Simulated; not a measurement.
# Doped leads and a thin layer: GaN/AlN, part 2 of 2

Aim: the conductance of GaN/AlN at 300 K as the leads are doped. The lead is GaN wurtzite(0001) and the layer set into it AlN wurtzite(0001), on a common net of side 3.22 Å (+0.0 % and +2.9 % against typed lattice constants near PBE's). Layer spacings come from each crystal relaxed along the normal on that net, and the joins take bond lengths estimated from both crystals. The first steps treat the bulk crystals alone.

PBE DFT, plane waves, PAW files (the session's first sound run).

So far, transmission at the Fermi level (a spin, zone mean): step 6 (conductance between doped leads, carrier density 2e21 holes …) 0.0413. Also channels of the lower lead: step 6 0.141.

## 7. Conductance between doped leads, carrier density 5e20 holes a cm³

Another carrier density.

The input, input.yaml:

```yaml
crystal:
  lattice:
    - [3.22, 0.0, 0.0]
    - [-1.61, 2.7886018002, 0.0]
    - [0.0, 0.0, 41.3123235446]
  atoms:
    - { symbol: "N", position: [0.3333333333, 0.6666666667, 0.0] }
    - { symbol: Ga, position: [0.6666666667, 0.3333333333, 0.0156154257] }
    - { symbol: "N", position: [0.6666666667, 0.3333333333, 0.0634361088] }
    - { symbol: Ga, position: [0.3333333333, 0.6666666667, 0.0790515345] }
    - { symbol: "N", position: [0.3333333333, 0.6666666667, 0.1268722175] }
    - { symbol: Ga, position: [0.6666666667, 0.3333333333, 0.1424876432] }
    - { symbol: "N", position: [0.6666666667, 0.3333333333, 0.1903083263] }
    - { symbol: Ga, position: [0.3333333333, 0.6666666667, 0.205923752] }
    - { symbol: "N", position: [0.3333333333, 0.6666666667, 0.253744435] }
    - { symbol: Ga, position: [0.6666666667, 0.3333333333, 0.2693598607] }
    - { symbol: "N", position: [0.6666666667, 0.3333333333, 0.3171805438] }
    - { symbol: Ga, position: [0.3333333333, 0.6666666667, 0.3327959695] }
    - { symbol: "N", position: [0.3333333333, 0.6666666667, 0.3806166525] }
    - { symbol: Ga, position: [0.6666666667, 0.3333333333, 0.3962320783] }
    - { symbol: "N", position: [0.6666666667, 0.3333333333, 0.4440527613] }
    - { symbol: Ga, position: [0.3333333333, 0.6666666667, 0.459668187] }
    - { symbol: "N", position: [0.3333333333, 0.6666666667, 0.5074888701] }
    - { symbol: Ga, position: [0.6666666667, 0.3333333333, 0.5231042958] }
    - { symbol: "N", position: [0.6666666667, 0.3333333333, 0.5709249788] }
    - { symbol: Ga, position: [0.3333333333, 0.6666666667, 0.5865404045] }
    - { symbol: "N", position: [0.3333333333, 0.6666666667, 0.6343610876] }
    - { symbol: Ga, position: [0.6666666667, 0.3333333333, 0.6499765133] }
    - { symbol: "N", position: [0.6666666667, 0.3333333333, 0.6977971963] }
    - { symbol: Ga, position: [0.3333333333, 0.6666666667, 0.713412622] }
    - { symbol: "N", position: [0.3333333333, 0.6666666667, 0.7606921561] }
    - { symbol: Al, position: [0.6666666667, 0.3333333333, 0.7738875032] }
    - { symbol: "N", position: [0.6666666667, 0.3333333333, 0.8203838299] }
    - { symbol: Al, position: [0.3333333333, 0.6666666667, 0.833579177] }
    - { symbol: "N", position: [0.3333333333, 0.6666666667, 0.8800755036] }
    - { symbol: Al, position: [0.6666666667, 0.3333333333, 0.8932708507] }
    - { symbol: "N", position: [0.6666666667, 0.3333333333, 0.9397671773] }
    - { symbol: Al, position: [0.3333333333, 0.6666666667, 0.9529625244] }
total_charge: 0.18548
kpoints:
  mp_grid: { grid: [18, 18, 3] }
scf:
  occupations: { method: fermi_dirac, width: 0.02585 }
  max_iter: 120
hamiltonian:
  xc: pbe
output:
  eigenvalues: true
  transmission: { leads: [[10, 14]], kmesh: [36, 36] }
  write_potential: true
  write_density: true
  volumetric_format: npy
```

Run with:

```
$ dft run input.yaml --threads 4 --pin off --max-ram 16384MiB --backend cpu --events-out ev --progress --plain --runs-dir out
```

Run time: 45 min. Hardware: 4 threads of Arm Neoverse V1, shared host; peak memory 14 GiB; 3 h of CPU time.

Numbers from this step:

```
free energy                                         : -53713.4157 eV
Fermi energy                                        : 8.607 eV
transmission at the Fermi level (a spin, zone mean) : 0.003782
channels of the lower lead                          : 0.04398
potential step in the lower lead                    : 5 meV
ballistic conductance of the lower lead             : 4.48e13 S/m²
junction conductance                                : 5.57e12 S/m²
error estimates by source, in the log's order       : 0.5, 7.6, 44.8, 27.6, 2.6 %
resistance-area product beyond the leads            : 0.1571 Ω um²
```

One spin. The transmission, zone mean by energy, zero at the Fermi level of the second SCF:

```
energy (eV)  transmission, zone mean
     -0.259                   0.0575
     -0.233                   0.0509
     -0.207                   0.0438
     -0.181                   0.0368
     -0.155                   0.0323
     -0.129                   0.0274
     -0.103                   0.0224
     -0.078                   0.0192
     -0.052                   0.0164
     -0.026                  0.00873
      0.000                  0.00378
      0.026                   9.2e-4
      0.052                   1.8e-8
      0.078                        0
      0.103                        0
      0.129                        0
      0.155                        0
      0.181                        0
      0.207                        0
      0.233                        0
      0.259                        0
```

One spin. Table of open channels, zone mean by energy, zero at the Fermi level of the second SCF:

```
energy (eV)  open channels, zone mean
     -0.259                     0.262
     -0.233                     0.234
     -0.207                     0.201
     -0.181                     0.188
     -0.155                     0.174
     -0.129                     0.141
     -0.103                     0.132
     -0.078                     0.118
     -0.052                    0.0949
     -0.026                    0.0764
      0.000                    0.0440
      0.026                    0.0255
      0.052                    0.0108
      0.078                         0
      0.103                         0
      0.129                         0
      0.155                         0
      0.181                         0
      0.207                         0
      0.233                         0
      0.259                         0
```

Transmission over k1 and k2. At 0.0000 eV from the Fermi level; zeros and values more than six decades under the largest are shown at that floor.

log10 of the mean of each cell; the least values stand at a floor. Values, 12 rows by 16 columns:
```
-6.2 -6.2 -6.2 -6.2 -6.2 -6.2 -6.2 -6.2 -6.2 -6.2 -6.2 -6.2 -6.2 -6.2 -6.2 -6.2
-6.2 -6.2 -6.2 -6.2 -6.2 -6.2 -6.2 -6.2 -6.2 -6.2 -6.2 -6.2 -6.2 -6.2 -6.2 -6.2
-6.2 -6.2 -6.2 -6.2 -6.2 -6.2 -6.2 -6.2 -6.2 -6.2 -6.2 -6.2 -6.2 -6.2 -6.2 -6.2
-6.2 -6.2 -6.2 -6.2 -6.2 -6.2 -6.2 -6.2 -6.2 -6.2 -6.2 -6.2 -6.2 -6.2 -6.2 -6.2
-6.2 -6.2 -6.2 -6.2 -6.2 -6.2 -6.1 -5.7 -5.9 -6.2 -6.2 -6.2 -6.2 -6.2 -6.2 -6.2
-6.2 -6.2 -6.2 -6.2 -6.2 -6.2 -5.7 -0.7 -0.7 -1.1 -6.2 -6.2 -6.2 -6.2 -6.2 -6.2
-6.2 -6.2 -6.2 -6.2 -6.2 -6.2 -6.2 -2.1 -0.9 -1.1 -6.2 -6.2 -6.2 -6.2 -6.2 -6.2
-6.2 -6.2 -6.2 -6.2 -6.2 -6.2 -6.2 -6.2 -6.2 -6.2 -6.2 -6.2 -6.2 -6.2 -6.2 -6.2
-6.2 -6.2 -6.2 -6.2 -6.2 -6.2 -6.2 -6.2 -6.2 -6.2 -6.2 -6.2 -6.2 -6.2 -6.2 -6.2
-6.2 -6.2 -6.2 -6.2 -6.2 -6.2 -6.2 -6.2 -6.2 -6.2 -6.2 -6.2 -6.2 -6.2 -6.2 -6.2
-6.2 -6.2 -6.2 -6.2 -6.2 -6.2 -6.2 -6.2 -6.2 -6.2 -6.2 -6.2 -6.2 -6.2 -6.2 -6.2
-6.2 -6.2 -6.2 -6.2 -6.2 -6.2 -6.2 -6.2 -6.2 -6.2 -6.2 -6.2 -6.2 -6.2 -6.2 -6.2
```
Columns: k1 (b1) from -0.5 to 0.472; rows upwards: k2 (b2) from -0.5 to 0.472.

Open channels of the lower lead over k1 and k2. At 0.0000 eV from the Fermi level.

Ten even steps from '0' (0.00) to '9' (2.61), each cell a mean:
```
000000000000000000000000000000000000
000000000000000000000000000000000000
000000000000000000000000000000000000
000000000000000000000000000000000000
000000000000000000000000000000000000
000000000000000000000000000000000000
000000000000000000000000000000000000
000000000000000000000000000000000000
000000000000000111100000000000000000
000000000000000377740000000000000000
000000000000000377976200000000000000
000000000000000026777300000000000000
000000000000000000444300000000000000
000000000000000000000000000000000000
000000000000000000000000000000000000
000000000000000000000000000000000000
000000000000000000000000000000000000
000000000000000000000000000000000000
000000000000000000000000000000000000
000000000000000000000000000000000000
000000000000000000000000000000000000
000000000000000000000000000000000000
```
Columns: k1 (b1) from -0.5 to 0.472; rows upwards: k2 (b2) from -0.5 to 0.472.

G = 5.6e12 S/m² (1/G = 0.180 Ω µm²), 0.16 times the step before of this kind. The largest error estimate is 45 %, from the mesh across the current. In the worse lead the potential repeats within 5 meV, which the program lets pass, though it still puts 28 % of error on the junction's conductance through them.

## 8. Conductance between doped leads, carrier density 2e20 holes a cm³

Edit input.yaml of step 7 so:

```diff
@@ -38,3 +38,3 @@
     - { symbol: Al, position: [0.3333333333, 0.6666666667, 0.9529625244] }
-total_charge: 0.18548
+total_charge: 0.07419
 kpoints:
```

Run time: 50 min. Hardware: 4 threads; peak memory 14 GiB; 3.2 h of CPU time.

One spin. Transmission, zone mean against energy, zero at the Fermi level of the second SCF:

```
energy (eV)  transmission, zone mean
     -0.517                   0.0212
     -0.491                   0.0178
     -0.439                   0.0133
     -0.414                   0.0116
     -0.362                  0.00863
     -0.336                  0.00736
     -0.310                  0.00630
     -0.259                  0.00419
     -0.233                  0.00339
     -0.207                  0.00277
     -0.181                  0.00328
     -0.155                  0.00157
     -0.129                   7.7e-4
     -0.103                  0.00282
     -0.078                   4.8e-4
     -0.052                   7.1e-5
     -0.026                   4.7e-5
      0.000                   6.6e-6
      0.026                  9.7e-13
      0.052                        0
      0.078                        0
      0.129                        0
      0.155                        0
      0.207                        0
      0.233                        0
      0.259                        0
      0.310                        0
      0.336                        0
      0.362                        0
      0.414                        0
      0.439                        0
      0.491                        0
      0.517                        0
```

G = 9.0e10 S/m² (1/G = 11.1 Ω µm²), 0.016 times the step before of this kind. The largest error estimate is 474 %, from the leads' potential steps. In the worse lead the potential repeats within 76 meV, which the program flags as too much for a lead, so a field runs through the lead, as a polar stacking gives, or the lead is short.

## 9. The runs side by side

This step: Conductance of a barrier between doped leads against the carrier density.

No new run: the results side by side.

Ladder, by row:

```
level        run  conductance_crystal_0  G (S/m²)  resistance beyond half of each lead's own (Ω µm²)  lead_level  core seconds
 2e21  converged                1.26e14   3.53e13                                            0.02039           0         10689
 5e20  converged                4.48e13   5.57e12                                             0.1571           0         10770
 2e20  converged                2.12e13   9.01e10                                              11.05           0         11502
```

## 10. A repeat with changed settings

This step: PBE DFT, plane waves, PAW files; ballistic transmission by layer matching, the first crystal as both leads; changed: output.transmission.kmesh = [18, 18].

This run repeats an earlier one, its twin (the doped run, GaN 24 / AlN 8), with one setting changed (output.transmission.kmesh; files written aside). It is meant to test whether the mesh across the current is converged. Where the input is shown as a difference, that is against the step before, not the twin.

Edit input.yaml of step 8 so:

```diff
@@ -38,3 +38,3 @@
     - { symbol: Al, position: [0.3333333333, 0.6666666667, 0.9529625244] }
-total_charge: 0.07419
+total_charge: 0.74191
 kpoints:
@@ -48,3 +48,3 @@
   eigenvalues: true
-  transmission: { leads: [[10, 14]], kmesh: [36, 36] }
+  transmission: { leads: [[10, 14]], kmesh: [18, 18] }
   write_potential: true
```

Wall time 2.4 min (4 threads); peak memory 4.2 GiB.

Residual by cycle:

cycle, log10 residual and a bar from the least value:
```
        1        3.6 ##############################
        2        2.9 ####################
        3        2.0 #########
        4        1.8 ######
        5        1.6 ###
        6        1.4
```

The run was cut off at its time limit.

After 6 cycles the residual stands at 23.

The program's message: “Error: SIGTERM received: cancelled by the caller after 6 completed SCF iterations”

## 11. Outcome

```
conductance, 2e21 holes a cm³ : 3.5e13 S/m²
conductance, 5e20 holes a cm³ : 5.6e12 S/m²
conductance, 2e20 holes a cm³ : 9.0e10 S/m²
```

From 2e20 holes a cm³ to 2e21 holes a cm³ the conductance goes from 9.0e10 S/m² to 3.5e13 S/m², as the density to the power ln(392) / ln(10) = 2.59. The lead's own ballistic conductance grows with the power 0.77, on the same typed meshes. Against the lead's own ballistic conductance the layer passes 0.42 % at the lowest density and 28 % at the highest. The program's largest error estimate on these conductances is 474 %, from the leads' potential steps, in the run that gave 9.0e10 S/m², so that value may be off by a large factor, and what is derived from it shares the doubt. In 1 of these 3 runs a lead's potential steps by more than 25 meV, which the program flags as too much. The densities are means over the cell: the compensating background is uniform, while the carriers settle where the band edge favours them, so the layer is left charged and its barrier shifts with the density. The mesh is typed, not refined.

[Logs are printed without paths, hosts, clocks, repeated set-up lines and the standing remarks that a program may print on its own settings, such as how far it seeks lower states.]

[Hosts, paths, dates, database ids (printed as entryN), source tags and the programs' standing remarks are cut or masked in the printed files.]
